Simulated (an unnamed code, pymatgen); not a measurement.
## From a powder pattern to the unit cell

Radiation: neutrons of λ = 1.494 Å (absorption by In left out). One phase. Its formula is LaInSi3. Its calculated density is 5.16 g/cm³.

The pattern is calculated, not measured: kinematic powder neutron diffraction, constant wavelength, bound coherent scattering lengths of natural elements, Lorentz factor 1/(sin² θ cos θ), nuclear scattering alone (pymatgen; no thermal factor). Listed are lines of intensity 1 or more between 5° and 60°.

2θ in degrees (relative intensity): 18.626 (1.1), 20.029 (11), 25.147 (21), 31.477 (89), 33.409 (88), 35.861 (100), 37.768 (10), 41.413 (5.5), 45.916 (9.2), 49.819 (87), 51.299 (16), 51.619 (53), 53.063 (22), 55.916 (1.6), 58.088 (1.9), 58.257 (9.5)

**Task.** Index the lines, give the cell and say what the absences tell of the space group.

A cell with tetragonal axes accounts for every line: 1/d² = (h² + k²)/a² + l²/c². Least squares over the listed lines gives 1/a² = 0.042463 and 1/c² = 0.011733 Å⁻².

| 2θ (°) | 1/d² obs | hkl | 1/d² calc |
| --- | --- | --- | --- |
| 18.626 | 0.04693 | 002 | 0.04693 |
| 20.029 | 0.05419 | 101 | 0.05420 |
| 25.147 | 0.08493 | 110 | 0.08493 |
| 31.477 | 0.13185 | 112 | 0.13186 |
| 33.409 | 0.14806 | 103 | 0.14806 |
| 35.861 | 0.16985 | 200 | 0.16985 |
| 37.768 | 0.18772 | 004 | 0.18773 |
| 41.413 | 0.22405 | 211 | 0.22405 |
| 45.916 | 0.27265 | 114 | 0.27265 |
| 49.819 | 0.31791 | 213 | 0.31791 |
| 51.299 | 0.33579 | 105 | 0.33578 |
| 51.619 | 0.33970 | 220 | 0.33970 |
| 53.063 | 0.35758 | 204 | 0.35758 |
| 55.916 | 0.39389 | 301 | 0.39390 |
| 58.088 | 0.42238 | 006 | 0.42238 |
| 58.257 | 0.42463 | 310 | 0.42463 |

Cell: a = 4.8528 Å, c = 9.2320 Å; volume 217.4 Å³.

All indices obey h+k+l=2n, so the lattice is body-centred (I). The space group sets no further condition on zones or rows. Absences alone leave I4, I-4, I4/m, I422, I4mm, I-4m2, I-42m and I4/mmm; intensities must choose among them.

Z = ρV/(1.6605 M) = 5.16 × 217.4/(1.6605 × 337.98) = 2.00, so Z = 2.

The pattern was computed from this structure, LaInSi3, I4mm (no. 107):

```csv
site,atom,x,y,z
2a,La,1/2,1/2,0.1054
2a,In,0,0,0.2276
2a,Si,1/2,1/2,0.4399
4b,Si,0,1/2,0.3624
```

A made-up structure: cell and coordinates come from a PBE relaxation of a made-up starting structure.

Measured cost of the runs behind these results (LaInSi3), all on 4 threads of Arm Neoverse V2, shared host:

| program | run | level | atoms | k-mesh | cutoff | wall time |
| --- | --- | --- | --- | --- | --- | --- |
| pymatgen | neutron powder pattern | – | – | – | – | 1.4 s |
| unnamed code | cell relaxation | PBE | 5 | 8×8×8 | 420 eV | 36 s |

[Logs are printed without paths, hosts, clocks, repeated set-up lines and the standing remarks that a program may print on its own settings, such as how far it seeks lower states.]

[A formula made up here can match a known compound.]
